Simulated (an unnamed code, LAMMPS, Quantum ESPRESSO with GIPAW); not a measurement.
# Melt-quench, DFT and GIPAW on a model fluorophosphate glass, part 3 of 3

LAMMPS, the unnamed code and Quantum ESPRESSO with GIPAW; PBE.

So far. Step 3 (Field gradients): The largest coupling is 9.9 MHz, on O24 (bridging P-O-P).

## 5. Magnetic response

Level of this step: DFT, PBE, plane-wave PAW (pslibrary 1.0.0 recipes), scalar-relativistic, GIPAW shieldings (Quantum ESPRESSO with GIPAW).

Linear response to a magnetic field of long wavelength gives the induced current, and from it the shielding tensor of every atom at once.

nmr.in reads:

```
&inputgipaw
  job = 'nmr'
  prefix = 'x'
  tmp_dir = './tmp/'
  restart_mode = 'from_scratch'
  verbosity = 'low'
  q_gipaw = 0.01
  spline_ps = .true.
  conv_threshold = 1.0d-12
  use_nmr_macroscopic_shape = .false.
  pawproj(1) = .true.
  pawproj(2) = .true.
  pawproj(3) = .true.
  pawproj(4) = .true.
  pawproj(5) = .true.
/
```

Run with:

```
$ mpirun -np 8 gipaw.x -in nmr.in > nmr.out
```

Log:

```text
[banner, memory and clock lines left out]
[a note of our patched build left out]

     Parallelizing q-star over 1 images

     IMPORTANT: XC functional enforced from input :
     Exchange-correlation= PBE
                           (   1   4   3   4   0   0   0)
     Any further DFT definition will be discarded
     Please, verify this is what you really want

     Check: negative core charge=   -0.000003
[...]
projs nearly linearly dependent: l=0  n1,n2= 1, 2  s=  0.99170024
[...]
alpha_pv=     73.8186 eV

     spline_ps is .false., expect some extrapolation errors

     q-space interpolation up to    60.00 Rydberg

     GIPAW job: nmr
     NMR macroscopic correction: no
[...]
Computing the magnetic susceptibility     isolve=0    ethr=  0.1000E-11
     Starting from scratch
     k-point #    1 of     4      pool #  1
[...]
End of magnetic susceptibility calculation

     f-sum rule (1st term):
          -183.3464          0.0046         -0.0110
             0.0048       -183.3492          0.0062
            -0.0115          0.0057       -183.4461

     f-sum rule (2nd term):
            -7.1098         -0.0024          0.0104
            -0.0027         -7.1158         -0.0046
             0.0109         -0.0042         -7.0261

     f-sum rule (should be  -190.4588):
          -190.4562          0.0022         -0.0007
             0.0021       -190.4650          0.0016
            -0.0006          0.0015       -190.4722

[... susceptibilities left out ...]
     Contributions to the NMR chemical shifts: -------------------------------

     Macroscopic shape contribution in ppm:                    0.00
             0.0000          0.0000          0.0000
             0.0000          0.0000          0.0000
             0.0000          0.0000          0.0000

     Core contribution in ppm:

     Atom  1  P   pos: (  0.733931  0.780311  0.917431)  core sigma:         908.79
     Atom  2  P   pos: (  0.324471  0.908767  0.858194)  core sigma:         908.79
     Atom  3  P   pos: (  0.157621  0.240754  0.941253)  core sigma:         908.79
     Atom  4  P   pos: (  0.055183  0.598770  0.724308)  core sigma:         908.79
     Atom  5  Al  pos: (  0.597020  0.357633  0.875298)  core sigma:         766.76
     Atom  6  Ca  pos: (  0.625018  1.075694  0.303665)  core sigma:        1265.05
     Atom  7  Ca  pos: (  0.481717  0.549980  0.332606)  core sigma:        1265.05
     Atom  8  Ca  pos: (  0.037129  0.263369  0.242242)  core sigma:        1265.05
     Atom  9  Ca  pos: (  0.045599  0.803236  0.189656)  core sigma:        1265.05
     Atom 10  F   pos: ( -0.043783  1.019288  0.406318)  core sigma:         306.42
     Atom 11  F   pos: (  0.291859  0.933768  0.633660)  core sigma:         306.42
     Atom 12  F   pos: (  0.350748  0.232353  0.318827)  core sigma:         306.42
     Atom 13  F   pos: (  1.144261  0.672492  1.288686)  core sigma:         306.42
     Atom 14  F   pos: (  0.696383  0.123943 -0.098632)  core sigma:         306.42
[...]
Atom 20  F   pos: (  0.355891  0.889158  1.086417)  core sigma:         306.42
     Atom 21  O   pos: (  0.199120  0.711718  0.864131)  core sigma:         271.07
     Atom 22  O   pos: (  0.059157  0.182550  1.121165)  core sigma:         271.07
     Atom 23  O   pos: (  0.854214  0.748163  0.714754)  core sigma:         271.07
     Atom 24  O   pos: (  0.551767  0.888996  0.818502)  core sigma:         271.07
     Atom 25  O   pos: (  0.024455  0.399878  0.832963)  core sigma:         271.07
[...]
Atom 30  O   pos: (  0.108324  0.575924  0.520653)  core sigma:         271.07

     Bare contribution in ppm:

     Atom  1  P   pos: (  0.733931  0.780311  0.917431)  bare sigma:         -38.00
[...]
Atom  2  P   pos: (  0.324471  0.908767  0.858194)  bare sigma:         -38.30
[...]
Atom  6  Ca  pos: (  0.625018  1.075694  0.303665)  Total sigma:        1145.51
[...]
Ca      6    anisotropy:    -55.72    eta:    0.9831
[...]
Atom  7  Ca  pos: (  0.481717  0.549980  0.332606)  Total sigma:        1153.56
[...]
Ca      7    anisotropy:     48.97    eta:    0.4123
[...]
Atom  8  Ca  pos: (  0.037129  0.263369  0.242242)  Total sigma:        1129.51
[...]
Ca      8    anisotropy:    127.58    eta:    0.7096
[...]
Atom  9  Ca  pos: (  0.045599  0.803236  0.189656)  Total sigma:        1129.90
[...]
Ca      9    anisotropy:     64.97    eta:    0.7563
[...]
Atom 10  F   pos: ( -0.043783  1.019288  0.406318)  Total sigma:         172.08
[...]
F      10    anisotropy:     73.16    eta:    0.7110
[...]
Atom 11  F   pos: (  0.291859  0.933768  0.633660)  Total sigma:         134.64
[...]
F      11    anisotropy:    186.49    eta:    0.0670
[...]
Atom 12  F   pos: (  0.350748  0.232353  0.318827)  Total sigma:         201.50
[...]
F      12    anisotropy:    129.17    eta:    0.4932
[...]
Atom 13  F   pos: (  1.144261  0.672492  1.288686)  Total sigma:         186.20
[...]
F      13    anisotropy:    122.31    eta:    0.6862
[...]
Atom 14  F   pos: (  0.696383  0.123943 -0.098632)  Total sigma:         264.35
[...]
F      14    anisotropy:     99.44    eta:    0.5095
[...]
Atom 15  F   pos: (  0.719265  0.354036  0.245500)  Total sigma:         192.91
[...]
F      15    anisotropy:    178.74    eta:    0.3451
[...]
Atom 16  F   pos: (  0.714050  0.202520  0.728458)  Total sigma:         325.75
[...]
F      16    anisotropy:     48.41    eta:    0.5966
[...]
Atom 17  F   pos: (  0.514907  0.493862  0.663160)  Total sigma:         279.20
[...]
F      17    anisotropy:    111.43    eta:    0.0815
[...]
Atom 18  F   pos: (  0.737038  0.765965  0.267058)  Total sigma:         206.32
[...]
F      18    anisotropy:     82.48    eta:    0.8517
[...]
Atom 19  F   pos: (  0.365200  0.855345  0.278865)  Total sigma:         203.27
[...]
F      19    anisotropy:    -69.88    eta:    0.7253
[...]
Atom 20  F   pos: (  0.355891  0.889158  1.086417)  Total sigma:         127.59
[...]
F      20    anisotropy:    204.01    eta:    0.2345
[...]
Atom 21  O   pos: (  0.199120  0.711718  0.864131)  Total sigma:         112.01
[...]
O      21    anisotropy:     99.75    eta:    0.6304
[...]
Atom 22  O   pos: (  0.059157  0.182550  1.121165)  Total sigma:         140.97
[...]
O      22    anisotropy:     82.75    eta:    0.3264
[...]
Atom 23  O   pos: (  0.854214  0.748163  0.714754)  Total sigma:         112.31
[...]
O      23    anisotropy:     86.61    eta:    0.1621
[...]
Atom 24  O   pos: (  0.551767  0.888996  0.818502)  Total sigma:         108.32
[...]
O      24    anisotropy:    110.02    eta:    0.6858
[...]
Atom 25  O   pos: (  0.024455  0.399878  0.832963)  Total sigma:         120.91
[...]
O      25    anisotropy:    101.60    eta:    0.1174
[...]
Atom 26  O   pos: (  0.352066  0.329007  0.957546)  Total sigma:         162.63
[...]
O      26    anisotropy:     86.08    eta:    0.2157
[...]
Atom 27  O   pos: (  0.168642  0.073235  0.779549)  Total sigma:         102.39
[...]
O      27    anisotropy:    116.67    eta:    0.6173
[...]
Atom 28  O   pos: (  0.674323  0.583559  0.987397)  Total sigma:         160.79
[...]
O      28    anisotropy:     91.26    eta:    0.1809
[...]
Atom 29  O   pos: (  0.846019  0.900515  1.049950)  Total sigma:         132.87
[...]
O      29    anisotropy:     91.70    eta:    0.2219
[...]
Atom 30  O   pos: (  0.108324  0.575924  0.520653)  Total sigma:         148.63
[...]
O      30    anisotropy:     83.69    eta:    0.3197
[...]
```

Hardware: 8 MPI ranks of AMD EPYC 9B45 (Zen 5), shared host.

This build of gipaw.x prints that it isn't audited and that its numbers are no references by themselves.

The f-sum rule, a check on cutoff and mesh, is missed by at most 0.013 electrons on its diagonal, or 4.5e-4 an atom.

## 6. Sites, surroundings and shifts

To read the numbers as a spectroscopist would, each atom is sorted by its first and second neighbours.

The shieldings hold no macroscopic shape term. Neighbours count within bond cut-offs, each next neighbour once, also across a shared edge; Qn counts bridges to any network cation, and angles are those at anions between two network cations; modifiers count anions within a fixed reach (Li 2.6, Na and Ca 3.0, Sr 3.2, Ba 3.4, K 3.45 Å to O), and bonds to H stay out of an anion's mean; (×n) marks like atoms. Qn is a tetrahedron with n bridging anions; a number in brackets is a coordination number. C_Q is for 27Al, 17O and 43Ca.

```csv
atom,surroundings,further,mean bond (Å),bridge angle (°),σ_iso (ppm),span (ppm),C_Q (MHz),η_Q
P1,Q3,"O4; next 1 Al, 2 P",1.569,134,315.9,299.7,-,-
P2,P[5],F2O3; next 3 P,1.616,137,352.9,132.6,-,-
P3,Q3,"O4; next 1 Al, 2 P",1.559,142,320.0,264.6,-,-
P4,Q3,O4; next 3 P,1.565,134,321.0,253.7,-,-
Al5,Al[5],F3O2; next 2 P,1.804,144,532.1,67.6,-7.69,0.94
Ca6,Ca[6],F6,2.341,-,1146,74,-5.22,0.28
Ca7,Ca[7],F6O,2.441,-,1154,56,-3.52,0.98
Ca8,Ca[6],F4O2,2.410,-,1130,158,7.09,0.94
Ca9,Ca[7],F4O3,2.410,-,1130,81,-3.68,0.66
F10,free F,near 3 Ca,2.255,-,172.1,90.5,-,-
F11,non-bridging P-F,-,1.591,-,134.6,190.7,-,-
F12,free F,near 3 Ca,2.309,-,201.5,150.4,-,-
F13,free F,near 3 Ca,2.312,-,186.2,150.3,-,-
F14,non-bridging Al-F,near 1 Ca,1.821,-,264.4,116.3,-,-
F15,free F,near 3 Ca,2.306,-,192.9,199.3,-,-
F16,non-bridging Al-F,-,1.698,-,325.7,58.0,-,-
F17,non-bridging Al-F,near 1 Ca,1.849,-,279.2,114.5,-,-
F18,free F,near 3 Ca,2.347,-,206.3,105.9,-,-
F19,free F,near 3 Ca,2.344,-,203.3,86.8,-,-
F20,non-bridging P-F,-,1.612,-,127.6,220.0,-,-
O21,bridging P-O-P,-,1.617,137,112.0,120.7,-9.75,0.17
O22,non-bridging P-O,near 2 Ca,1.486,-,141.0,91.8,-5.69,0.26
O23,bridging P-O-P,-,1.620,128,112.3,91.3,-8.73,0.50
O24,bridging P-O-P,-,1.623,137,108.3,135.2,-9.86,0.30
O25,bridging P-O-P,-,1.613,137,120.9,105.6,-9.41,0.28
O26,bridging Al-O-P,-,1.653,151,162.6,92.3,-6.44,0.22
O27,bridging P-O-P,-,1.628,137,102.4,140.7,-9.79,0.23
O28,bridging Al-O-P,-,1.677,136,160.8,96.8,-6.44,0.18
O29,non-bridging P-O,near 1 Ca,1.472,-,132.9,98.5,-5.58,0.20
O30,non-bridging P-O,near 3 Ca,1.476,-,148.6,92.6,-5.50,0.03
```

Gathered by surroundings (P_Q = |C_Q| (1 + η²/3)^½):

```csv
nucleus,surroundings,atoms,scale,mean (ppm),range (ppm),mean P_Q (MHz)
31P,Q3,3,σ_iso,318.9,315.9 to 321.0,-
31P,P[5],1,σ_iso,352.9,-,-
27Al,Al[5],1,σ_iso,532.1,-,8.74
19F,non-bridging P-F,2,σ_iso,131.1,127.6 to 134.6,-
19F,free F,6,σ_iso,193.7,172.1 to 206.3,-
19F,non-bridging Al-F,3,σ_iso,289.8,264.4 to 325.7,-
17O,bridging P-O-P,5,σ_iso,111.2,102.4 to 120.9,9.66
17O,non-bridging P-O,3,σ_iso,140.8,132.9 to 148.6,5.63
17O,bridging Al-O-P,2,σ_iso,161.7,160.8 to 162.6,6.48
43Ca,Ca[6],2,σ_iso,1138,1130 to 1146,6.68
43Ca,Ca[7],2,σ_iso,1142,1130 to 1154,3.99
```

## 7. Result

One setting is changed on the same model to see how far the values hang on it.

Mean and r.m.s. change of σ_iso (ppm) by element against the run above.

```csv
run,P mean,P r.m.s.,Al mean,Al r.m.s.,F mean,F r.m.s.,O mean,O r.m.s.,Ca mean,Ca r.m.s.
"atoms and cell as quenched, not relaxed by DFT",+39.5,41.0,-14.2,14.2,+1.2,29.8,+1.8,28.9,-4.6,30.6
```

## 8. Summary of results

```yaml
non_bridging_anions_per_network_cation: 1.60
31p_in_q3: 3 atoms, mean σ_iso 318.9 ppm
31p_p_with_5_neighbours: 1 atom, mean σ_iso 352.9 ppm
27al_al_with_5_neighbours: 1 atom, mean σ_iso 532.1 ppm, mean P_Q 8.74 MHz
19f_non_bridging_p_f: 2 atoms, mean σ_iso 131.1 ppm
19f_free_f: 6 atoms, mean σ_iso 193.7 ppm
19f_non_bridging_al_f: 3 atoms, mean σ_iso 289.8 ppm
17o_bridging_p_o_p: 5 atoms, mean σ_iso 111.2 ppm, mean P_Q 9.66 MHz
17o_non_bridging_p_o: 3 atoms, mean σ_iso 140.8 ppm, mean P_Q 5.63 MHz
17o_bridging_al_o_p: 2 atoms, mean σ_iso 161.7 ppm, mean P_Q 6.48 MHz
43ca_ca_with_6_neighbours: 2 atoms, mean σ_iso 1138 ppm, mean P_Q 6.68 MHz
43ca_ca_with_7_neighbours: 2 atoms, mean σ_iso 1142 ppm, mean P_Q 3.99 MHz
```

What this shows: The 30 atoms fall into 11 classes of surroundings; 31P covers σ_iso 315.9 to 352.9 ppm over Q3 and P[5]. Non-bridging oxygens have smaller couplings than bridging ones (mean P_Q 5.6 against 8.7 MHz), as their bonds to the modifiers are more ionic. Over the 6 sites of class free F, σ_iso rises with the mean bond length, by 3.5 ppm for each 0.01 Å (correlation +0.91; few points, so a rough guide). Over the 5 sites of class bridging P-O-P, σ_iso falls with the mean bond length, by 11 ppm for each 0.01 Å (correlation -0.96; few points, so a rough guide). The cell grew by 1.2 % in volume. With atoms and cell as quenched, not relaxed by DFT the shieldings of P move most, by 41.0 ppm r.m.s. The shares of structural units belong to this one small cell, cooled at 100 K/ps, and are not those of a real glass; strain and the lack of motion tend to raise C_Q of tetrahedral and modifier sites. In tests on four oxide crystals this set-up gave field gradients 4 to 9 % above those of a second PAW code at oxygen, and 6 % below at Al in corundum. Semilocal functionals place the empty d states of Ca too low, which deshields neighbouring O and F too much. The k mesh (2×2×2, shifted) is coarse and was not converged for this cell.

[Banner, clock, file and message-heading lines were taken out of the pw.x and gipaw.x logs.]

[Logs are printed without paths, hosts, clocks, repeated set-up lines and the standing remarks that a program may print on its own settings, such as how far it seeks lower states.]

[Hosts, paths, dates, database ids (printed as entryN), source tags and the programs' standing remarks are cut or masked in the printed files.]

[Where a shifted k mesh is named, it is that of the shielding runs; field gradients and relaxations by the unnamed code can have run on the unshifted mesh.]

[This study's Quantum ESPRESSO runs used a patched development version (8.0dev).]
